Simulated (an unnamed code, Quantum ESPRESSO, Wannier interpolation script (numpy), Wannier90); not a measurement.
# 1T WSTe monolayer in the unnamed code and in Quantum ESPRESSO with Wannier90, part 2 of 2

The same cell of 1T WSTe monolayer goes through two programs. Which numbers are robust?

unnamed code, and Quantum ESPRESSO with Wannier90; PBE, plane waves, spinors with spin–orbit coupling; Wannier interpolation.

So far. Step 7 (Berry-phase sums): On the meshes from coarse to fine the spin Hall component z:xy at 300 K reads 0.024, 0.041 and 0.041 (hbar/e) e²/h. The value is small. Step 8 (Self-consistent run, Quantum ESPRESSO): The run, held to time reversal, converged; its Fermi energy lies at 2.75 eV on this program's zero.

### Step 9. States on the Wannier mesh

Level of this step: PBE plane-wave DFT on spinors with spin-orbit coupling, PseudoDojo norm-conserving fully relativistic potentials (Quantum ESPRESSO).

This interface needs every point of a uniform mesh, without symmetry, and many empty states for the outer window.

File nscf.in:

```
&control
  calculation = 'nscf', prefix = 'w', outdir = './tmp', pseudo_dir = './pseudo', verbosity = 'low'
/
&system
  ibrav = 0, nat = 3, ntyp = 3
  ecutwfc = 68
  occupations = 'smearing', smearing = 'fd', degauss = 0.003675
  nbnd = 112
  noncolin = .true., lspinorb = .true.
  nosym = .true., noinv = .true.
/
&electrons
  conv_thr = 1e-09, mixing_beta = 0.4, mixing_mode = 'plain', electron_maxstep = 100, diago_full_acc = .true.
/
CELL_PARAMETERS angstrom
 3.33489060 0.00000000 0.00000000
 -1.66744530 2.88809998 -0.00000000
 0.00000000 -0.00000000 16.24000000
ATOMIC_SPECIES
 W 1.0 W.upf
 S 1.0 S.upf
 Te 1.0 Te.upf
ATOMIC_POSITIONS crystal
 W 0.00000000 -0.00000000 0.51114174
 S 0.33333333 0.66666667 0.60127573
 Te 0.66666667 0.33333333 0.38758253
K_POINTS crystal
25
 0.0000000000 0.0000000000 0.0000000000 0.04000000
 0.0000000000 0.2000000000 0.0000000000 0.04000000
 0.0000000000 0.4000000000 0.0000000000 0.04000000
 ... (the rest of the uniform mesh)
```

Run with:

```
$ OMP_NUM_THREADS=1 mpirun -n 4 pw.x -nk 4 -in nscf.in > nscf.out
```

The log of the run:

```text
[excerpt: banner, timings and solver notes left out]
[banner, memory and clock lines left out]
     bravais-lattice index     =            0
     lattice parameter (alat)  =       6.3020  a.u.
     unit-cell volume          =    1055.5442 (a.u.)^3
     number of atoms/cell      =            3
     number of atomic types    =            3
     number of electrons       =        36.00
     number of Kohn-Sham states=          112
     kinetic-energy cutoff     =      68.0000  Ry
     charge density cutoff     =     272.0000  Ry
[...]
15.8628  15.8710  16.2211  16.2437  16.5468  16.5494  16.9747  16.9797
    17.1280  17.1876  17.4011  17.4113  17.7472  17.7673  18.3970  18.4093
    19.3334  19.3747  19.5386  19.6181  20.0398  20.0693  20.4364  20.4866
    20.7396  20.7560  21.0066  21.0296  21.5509  21.6061  22.0960  22.1402
    22.3864  22.4449  22.7513  22.7838  23.3030  23.3704  23.8008  23.8661
     the Fermi energy is     2.6326 ev
     (compare with:     2.7540 eV, computed in scf)
     XML data file, pseudopotentials, collected wavefunctions
```

### Step 10. The interface to Wannier90

Overlaps between neighbouring points give spreads and the position operator; the spin matrices serve the spin current.

File pw2wan.in:

```
&inputpp
  outdir = './tmp', prefix = 'w', seedname = 'w'
  write_mmn = .true., write_amn = .true., write_spn = .true., spn_formatted = .true.
/
```

Run with:

```
$ OMP_NUM_THREADS=1 mpirun -n 4 pw2wannier90.x -in pw2wan.in > pw2wannier90.out
```

The log of the run:

```text
[excerpt: banner, timings and solver notes left out]
[banner, memory and clock lines left out]
     Reading nscf_save data
     ./tmp/w.save/
     IMPORTANT: XC functional enforced from input :
     Exchange-correlation= PBE
                           (   1   4   3   4   0   0   0)
     Any further DFT definition will be discarded
     Please, verify this is what you really want
     Reading collected, re-writing distributed wavefunctions
      Spin CASE ( non-collinear )
  Wannier mode is: standalone
  -----------------
  *** Reading nnkp
  -----------------
[...]
0.000000    0.000000    2.489111  2  1  1    1.000000
[... cut ...]
  *** Compute  A projections
  Number of local k points =       25
  AMN calculated
  ---------------
  *** Compute  M
  ---------------
  Number of local k points =       25
  MMN calculated
  ------------------
  *** Compute  Spin
  ------------------
  Number of local k points =       25
  SPIN calculated
  *** Orbital terms are not computed
  *** SHC terms are not computed
  ----------------
  *** Write bands
  ----------------
  *** Plot info is not printed
  *** Parity info is not printed
  ------------
  *** Stop pp
  ------------
     Internal routines:
     Internal routines:
```

### Step 11. Wannier90

The subspace is chosen for smoothness across the zone with the frozen states kept; with no localisation steps the functions are the projections of the trial orbitals on that subspace.

File w.win:

```
num_wann = 28
num_bands = 94
exclude_bands = 1-18
dis_win_max = 23.26
dis_froz_max = 5.93
dis_num_iter = 100
dis_conv_tol = 1e-7
dis_mix_ratio = 0.8
num_iter = 0
conv_tol = 1e-6
conv_window = 4
num_print_cycles = 50
guiding_centres = true
spinors = true
spn_formatted = true
write_u_matrices = true
begin projections
f=0.000000,-0.000000,0.511142:s;d
f=0.333333,0.666667,0.601276:s;p
f=0.666667,0.333333,0.387583:s;p
end projections
begin unit_cell_cart
ang
 3.33489060 0.00000000 0.00000000
 -1.66744530 2.88809998 -0.00000000
 0.00000000 -0.00000000 16.24000000
end unit_cell_cart
begin atoms_frac
W 0.00000000 -0.00000000 0.51114174
S 0.33333333 0.66666667 0.60127573
Te 0.66666667 0.33333333 0.38758253
end atoms_frac
mp_grid = 5 5 1
begin kpoints
 0.0000000000 0.0000000000 0.0000000000
 0.0000000000 0.2000000000 0.0000000000
 0.0000000000 0.4000000000 0.0000000000
 ... (the rest of the uniform mesh)
end kpoints
```

Run with:

```
$ OMP_NUM_THREADS=1 mpirun -n 4 wannier90.x w > wannier90.out
```

The log of the run:

```text
[excerpt: banners, tables of k-points and intermediate centres left out]
                                    SYSTEM
                                    ------
                              Lattice Vectors (Ang)
                    a_1     3.334891   0.000000   0.000000
                    a_2    -1.667445   2.888100  -0.000000
                    a_3     0.000000  -0.000000  16.240000
                   Unit Cell Volume:     156.41552  (Ang^3)
                        Reciprocal-Space Vectors (Ang^-1)
                    b_1     1.884075   1.087771   0.000000
[...]
 All done: wannier90 exiting
```

Wannier90's subspace iteration was stopped at its cap, which is common practice; the check of the interpolation is the first test of the model.

This step gave:

```
gauge-invariant spread : 38.31 Å²
diagonal spread        : 0.3870 Å²
off-diagonal spread    : 15.72 Å²
total spread           : 54.42 Å²
```

Interpolated by postw90 (geninterp) along a path through the zone, the model misses the run's bands near the Fermi energy by 47 meV r.m.s. (239 meV at most).

### Step 12. Sums over the zone

The same sums are made on Wannier90's model.

A script takes Wannier90's subspace and gauge as they are, with no iterations of its own, and reads the exact spin matrices. Pairs of states closer than 0.02 eV are damped in the spin and orbital sums (the key broadening serves the optics alone). Meshes are rounded to multiples of the Wannier mesh, and the results are averaged over the point group, which imposes its zeros and equalities. The cell holds 16.2 Å along the normal, vacuum included. Logs give S/cm of that cell; tables and results give the sheet's conductance, and components with a current or field along the normal have no meaning.

File berry.in:

```
seed = w
model = wannier90
reduce_mesh = true
fermi_energy = 2.76665
temperature = 300
threads = 4
meshes = 55 55 1  120 120 1  180 180 1
outer_window = -12.18 23.26
frozen_window = -12.18 5.93
broadening = 0.2
plane = -0.5 -0.5 -0.0  1 0 0  0 1 0
plane_points = 61
```

Run with:

```
$ python berry.py berry.in
```

The log of the run:

```text
Wannier interpolation of Berry-phase quantities

 bands 94, functions 28, k-points 25 (5 5 1), neighbours 8
 states in the outer window: 80 to 92; frozen: 23 to 24
 subspace: Omega_I = 38.3134 A^2 [...]; least singular value of the projections 1.47e-01; [...]; share on the trial orbitals 0.9137
 total spread 54.4246 A^2
   n      centre (A)                     spread (A^2)
   1    0.0000    0.0000    7.3155     3.4566
   2    0.0000    0.0000    7.3155     3.4566
   3    0.0000    0.0000    8.2509     1.8405
   4    0.0000    0.0000    8.2509     1.8405
   5    0.0000   -0.0330    8.2032     1.7825
   6    0.0000   -0.0330    8.2032     1.7825
[...]
sums are averaged over 12 operations of the point group (6 with time reversal)
 model ready after 1 s

 anomalous Hall conductivity at the Fermi level (S/cm)
   mesh            T = 0: yz          zx          xy    |  T: yz          zx          xy       seconds   points summed
   55   55    1          0.0         0.0         0.0  |         0.0         0.0         0.0       1.0      3025
  120  120    1          0.0         0.0         0.0  |         0.0         0.0         0.0       0.6      1525
  180  180    1          0.0         0.0         0.0  |         0.0         0.0         0.0       1.1      3175
 mesh 55 55 1: spin Hall z:xy x:yz y:zx       5.2       0.2       0.8; orbital     424.4     132.5     465.1; Nernst   0.000   0.000   0.000
 mesh 120 120 1: spin Hall z:xy x:yz y:zx       5.3       0.2       0.7; orbital     424.8     132.5     464.7; Nernst   0.000   0.000   0.000
 mesh 180 180 1: spin Hall z:xy x:yz y:zx       5.3       0.2       0.7; orbital     424.6     132.5     464.9; Nernst   0.000   0.000   0.000
 largest part removed by the averaging on the shifted mesh 55 55 1 (noise of model and mesh): ahc 0, shc 0, ohc 1

 at the Fermi level, T = 300 K: states below 17.999, density of states 0.106 /eV a cell
[...]
plasma energies xx yy zz (eV):    0.240    0.240    0.000
[...]
spin Hall conductivity ((hbar/e) S/cm); rows current, columns field
   x        18.5        0.0        0.0
             0.0      -18.5        0.2
             0.0       -0.7        0.0
   y         0.0      -18.5       -0.2
           -18.5        0.0        0.0
             0.7        0.0        0.0
   z         0.0        5.3        0.0
            -5.3        0.0        0.0
             0.0        0.0        0.0
 orbital (atom-centred) Hall conductivity ((hbar/e) S/cm); rows current, columns field
   x       -32.6        0.0        0.0
             0.0       32.6      132.5
             0.0     -464.9        0.0
   y         0.0       32.6     -132.5
            32.6        0.0        0.0
           464.9        0.0        0.0
   z         0.0      424.6        0.0
          -424.6        0.0        0.0
             0.0        0.0        0.0
 Berry curvature dipole D_ab:   0.0000   0.0006   0.0000  -0.0006   0.0000   0.0000   0.0000   0.0000   0.0000

[...]
curvature map on 61 x 61 points: largest |Omega| x y z (A^2)        7.6        8.1      148.8

 done after 5 s
```

Wall time 5.3 s (4 threads); peak memory 0.19 GiB; 13 s of CPU time.

The model follows the run's bands within 1.67 eV of the Fermi energy to 47 meV r.m.s. and 239 meV at worst, inside the 50 and 400 meV that were set as limits.

On the meshes from coarse to fine the spin Hall component z:xy at 300 K reads 0.022, 0.022 and 0.022 (hbar/e) e²/h. The value is small.

### Step 13. The two chains compared

Potentials: norm-conserving in the unnamed code, norm-conserving in Quantum ESPRESSO (PseudoDojo in both, but not the same files for Te). Cutoffs 870 and 925.2 eV, self-consistent meshes 7×7×1 and 7×7×1, smearing 0.05 and 0.05 eV.

```csv
quantity,unnamed code,Quantum ESPRESSO
spin Hall conductivity ((hbar/e) e²/h),0.041,0.022
"miss along the path near the Fermi energy, r.m.s. (eV)",0.03087,0.0472
```

The runs together. Spin Hall conductivity against shift of the Fermi energy, zero at the neutral filling; values in (hbar/e) e²/h:

```csv
shift of the Fermi energy (eV),unnamed code,Quantum ESPRESSO
-1.50,-1.57,-1.76
-1.40,-1.82,-2.02
-1.35,-1.98,-2.20
-1.25,-2.42,-2.62
-1.20,-2.5,-2.70
-1.10,-1.71,-1.93
-1.00,-1.47,-1.55
-0.95,-1.50,-1.60
-0.85,-1.41,-1.51
-0.75,-1.27,-1.33
-0.70,-1.04,-1.15
-0.60,-0.612,-0.661
-0.55,-0.55,-0.496
-0.45,-0.421,-0.436
-0.35,-0.377,-0.496
-0.30,-0.334,-0.507
-0.20,-0.04,-0.392
-0.10,0.174,0.089
-0.05,0.078,0.091
0.00,0.041,0.022
0.05,0.012,-0.018
0.10,-0.07,-0.082
0.20,-0.237,-0.202
0.30,-0.196,-0.2
0.35,-0.171,-0.212
0.45,-0.251,-0.192
0.55,0.12,0.192
0.60,0.406,0.424
0.70,1.13,1.06
0.75,1.48,1.44
0.85,1.49,1.59
0.95,0.927,1.24
1.00,1.04,1.26
1.10,1.06,1.12
1.20,1.04,1.12
1.25,0.84,1.03
1.35,0.167,0.483
1.40,0.148,0.354
1.50,0.283,0.298
```

### Step 14. What came out

* spin Hall conductivity, the unnamed code: 0.041 (hbar/e) e²/h
* spin Hall conductivity, Quantum ESPRESSO: 0.022 (hbar/e) e²/h
* direct gap between filled and empty bands: open
* Z₂ index of the sheet: 0

What this shows: At the Fermi energy the spin Hall values are small in both programs, 0.041 and 0.022. The Z₂ index is 0: no edge states are protected by time reversal. Both models are summed by one script on like meshes, so this tests the states and the Wannier functions, not the sum. The spin operators differ too: projected for the unnamed code, exact for Quantum ESPRESSO. The orbital Hall values in the logs, 1.80 and 1.78, use the same shells but different trial orbitals. Only the intrinsic part is computed; wherever there are carriers, scattering adds side-jump and skew parts of either sign.

[Logs and program files are shortened in this print: banners, set-up blocks, solver, clock and traceback lines can be left out without a mark of their own.]

[Logs are printed without paths, hosts, clocks, repeated set-up lines and the standing remarks that a program may print on its own settings, such as how far it seeks lower states.]

[Hosts, paths, dates, database ids (printed as entryN), source tags and the programs' standing remarks are cut or masked in the printed files.]

[Where a cell is said to come from a database of computed structures, the database is the Materials Project.]

[Lattice constants of own cells that a recipe calls measured were typed without a cited source.]

[This study's Quantum ESPRESSO runs used version 7.5.]
